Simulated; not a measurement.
# Photoemission of C(111) with CF3 on 25 % of the top atoms and H on the rest, part 4 of 4

Wanted: the XPS lines and the band structure of C(111) with CF3 on 25 % of the top atoms and H on the rest.

DFT, PBE, plane-wave PAW, scalar-relativistic; PAW set soft_1.

So far, gap on the k-mesh (eV): step 2 (relaxation) 2.92; step 3 (bands by layer) 2.92.

## Step 5: Z+1 stand-in on atom 20

System of this step: H7C24NF3. The cell holds 35 atoms: 3 F, 24 C, 7 H and 1 N. Cell: a = 5.044 Å, b = 5.044 Å, c = 21.668 Å, α = 90.0°, β = 90.0°, γ = 60.0°. It derives from C. Regions: ad, 7 atoms (1 C, 3 F and 3 H); L1, 4 atoms (4 C); L2, 4 atoms (4 C); L3, 4 atoms (4 C); mid, 4 atoms (1 N and 3 C); rest, 12 atoms (8 C and 4 H). Vacuum lies along c.

The same swap on atom 20.

Input file input.yaml:

```yaml
crystal:
  lattice:
    - [5.044499777, 0.0, 0.0]
    - [2.5222498885, 4.3686649563, 0.0]
    - [0.0, 0.0, 21.6679089229]
  atoms:
    - { symbol: F, position: [0.1413926515, 0.1415031722, 0.6931337505] }
    - { symbol: F, position: [0.7171041763, 0.1413926515, 0.6931337505] }
    - { symbol: F, position: [0.1415031722, 0.7171041763, 0.6931337505] }
    - { symbol: C, position: [0.0, 0.0, 0.6667325399] }
    - { symbol: H, position: [0.5027477274, -0.0055137607, 0.6364791847] }
    - { symbol: H, position: [-0.0055137607, 0.5027660333, 0.6364791847] }
    - { symbol: H, position: [0.5027660333, 0.5027477274, 0.6364791847] }
    - { symbol: C, position: [0.0, 0.0, 0.5911366482] }
    - { symbol: C, position: [0.5005068537, -0.0010199132, 0.5864237127] }
    - { symbol: C, position: [-0.0010199132, 0.5005130595, 0.5864237127] }
    - { symbol: C, position: [0.5005130595, 0.5005068537, 0.5864237127] }
    - { symbol: C, position: [0.8334475016, 0.3331063855, 0.5649975875] }
    - { symbol: C, position: [0.3333333333, 0.3333333333, 0.5641611444] }
    - { symbol: C, position: [0.8334461129, 0.8334475016, 0.5649975875] }
    - { symbol: C, position: [0.3331063855, 0.8334461129, 0.5649975875] }
    - { symbol: C, position: [0.8346495562, 0.33070057, 0.4932682104] }
    - { symbol: C, position: [0.3333333333, 0.3333333333, 0.4928615952] }
    - { symbol: C, position: [0.8346498738, 0.8346495562, 0.4932682104] }
    - { symbol: C, position: [0.33070057, 0.8346498738, 0.4932682104] }
    - { symbol: "N", position: [0.166589891, 0.1665909092, 0.4692302331] }
    - { symbol: C, position: [0.6668191998, 0.166589891, 0.4692302331] }
    - { symbol: C, position: [0.1665909092, 0.6668191998, 0.4692302331] }
    - { symbol: C, position: [0.6666666667, 0.6666666667, 0.4699825986] }
    - { symbol: C, position: [0.1666666667, 0.1666666667, 0.398047275] }
    - { symbol: C, position: [0.6666666667, 0.1666666667, 0.398047275] }
    - { symbol: C, position: [0.1666666667, 0.6666666667, 0.398047275] }
    - { symbol: C, position: [0.6666666667, 0.6666666667, 0.398047275] }
    - { symbol: C, position: [0.0, 0.0, 0.374286233] }
    - { symbol: C, position: [0.5, 0.0, 0.374286233] }
    - { symbol: C, position: [0.0, 0.5, 0.374286233] }
    - { symbol: C, position: [0.5, 0.5, 0.374286233] }
    - { symbol: H, position: [0.0, 0.0, 0.323058401] }
    - { symbol: H, position: [0.5, 0.0, 0.323058401] }
    - { symbol: H, position: [0.0, 0.5, 0.323058401] }
    - { symbol: H, position: [0.5, 0.5, 0.323058401] }
kpoints:
  mp_grid: { grid: [6, 6, 1] }
scf:
  occupations: { method: fermi_dirac, width: 0.02 }
  n_extra_bands: 27
hamiltonian:
  xc: pbe
  pseudopotentials: { kind: paw, paw: { folder: soft_1 } }
output:
  forces: true
  write_potential: true
  volumetric_format: []
efield:
  axis: 3
  dipole_correction: true
```

The run is started by

```
$ dft run input.yaml --threads 8 --pin off --max-ram 22528MiB --backend cpu --events-out ev --progress --plain --runs-dir out
```

Numbers of over 12 decimals in the logs are rounded to 6 here.

Output:

```text
[...]
Crystal: 35 atoms, lattice volume = 477.512 Å³
Basis set: ecut = 420 eV, 9415 PW (Γ), exchange–correlation on 72×72×300 points (8 copies of the dense FFT grid, shifted against one another)
Bands: 92, of which v1, the nominal top of the filled ones, is band 65 counted from 1 (64 counted from 0)
Symmetry: 1 space group operations
[...]
k-point 1: bands = [... 61 lower, -0.8482, -0.3424, 0.1026, 4.7623, 4.9796, 5.3480, 5.7916, 6.0649, ... 23 higher]
  k-point 2: bands = [... 61 lower, -1.6119, -1.0110, -0.5560, 5.0235, 5.3942, 5.7963, 6.0941, 6.2414, ... 23 higher]
  k-point 19: bands = [... 61 lower, -1.5899, -1.2581, -1.1202, 5.2269, 5.4752, 6.2181, 6.3776, 6.4072, ... 23 higher]
[key lines of the parts left out:]
SCF converged after 14 iterations
Free energy (F): -8934.935881 eV
Fermi energy:    5.064890 eV
Dipole field:    D = 0.070259 V/Å  (p = 0.185407 e·Å, saw-weighted, corrected)
Work function:   Φ+ = 1.0479 eV   Φ− = 2.5689 eV (in doubt: plateau slope 1.2e-2 eV/Å)
```

It took 17 s on 8 threads of INTEL XEON PLATINUM 8581C at 2.10GHz (Emerald Rapids), shared host; peak memory 2.2 GiB.

This step gave:

```
free energy             : -8934.9359 eV
energy at zero smearing : -8934.9339 eV
smearing term TS        : 0.003886 eV
Fermi energy            : 5.065 eV
symmetry operations     : 1
```

## Step 6: Shifts from the Z+1 runs

An atom with a screened core hole acts like the next element, so the difference of two such total energies is the shift between the two sites; positive is more bound. Shifts count from the last listed atom of each element.

```tsv
atom	region	replaced by	shell meant	free energy (eV)	shift (eV)
C8	layer 1	N	1s	-8934.330	+0.61
C20	middle	N	1s	-8934.936	+0.00
```

The stand-in's nearest image is 5.0 Å away. The method gives no absolute levels and the same shift for every shell of an atom.

## Step 7: Outcome

```yaml
ionisation_potential: 5.25 eV (upper face; lower face 3.72 eV)
electron_affinity_kohn_sham: 2.33 eV (slab's lowest empty level against the upper vacuum)
c_core_shifts_among_the_listed_atoms_from_the_last_listed_one: +0.00 to +0.61 eV
```

What this shows: The valence top of C(111) with CF3 on 25 % of the top atoms and H on the rest lies 5.25 eV (upper face; lower face 3.72 eV) below the vacuum and the lowest empty level 2.33 eV below the vacuum of the upper face. That empty level sits on the lower face (86 % of its weight), so it is a surface level and no edge of the bulk's conduction band; it lies 0.80 eV below the vacuum of that face. Only the strongest levels a point were stored, too few to count surface states. The upper face's value lies 1.53 eV above that of the hydrogen-covered lower face; the difference is the dipole step of the groups. Core shifts by the Z+1 route: C +0.00 to +0.61 eV. Among the sites run, the most bound C 1s level is that of C8 (layer 1), bonded to 4 C; the least bound, 0.61 eV shallower, that of C20 (middle), bonded to 4 C. With the next element in place the extra electron enters the lowest empty band of the cell, and its attraction to the stand-in enters the order. At 21.2 eV the valence spectrum has its highest listed peaks within 10.8 eV at 5.4 eV (C 2p) and 10.1 eV (C 2p). At 1486.7 eV the valence spectrum has its highest listed peaks within 28.1 eV at 5.4 eV (F 2p), 6.8 eV (F 2p), 10.1 eV (mixed, C 2s leading), 13.2 eV (C 2s) and 26.2 eV (F 2s). The shell named is the one with most of the intensity, cross sections included, not always the one with most states there. In the main run, from 1486.7 eV towards hard X-rays the F 2s share grows by 11 points, as its cross section falls more slowly with photon energy than those of the shells it gains on. The slab's own atoms span 4.7 Å, so bulk bands appear as a few quantum-well levels, and states of the two faces can mix. The program warns of density or levels in the vacuum in some of these runs, so vacuum levels and energy differences can be a little off. The affinity uses the Kohn–Sham gap, which is too small, so the true affinity is lower and the true ionisation potential usually higher.

[Logs are printed without paths, hosts, clocks, repeated set-up lines and the standing remarks that a program may print on its own settings, such as how far it seeks lower states.]

[Hosts, paths, dates, database ids (printed as entryN), source tags and the programs' standing remarks are cut or masked in the printed files.]

[Maps of the electrostatic potential energy from the program leave out the sawtooth potential of an applied field or a dipole correction, so their vacuum need not be flat; work functions include it.]
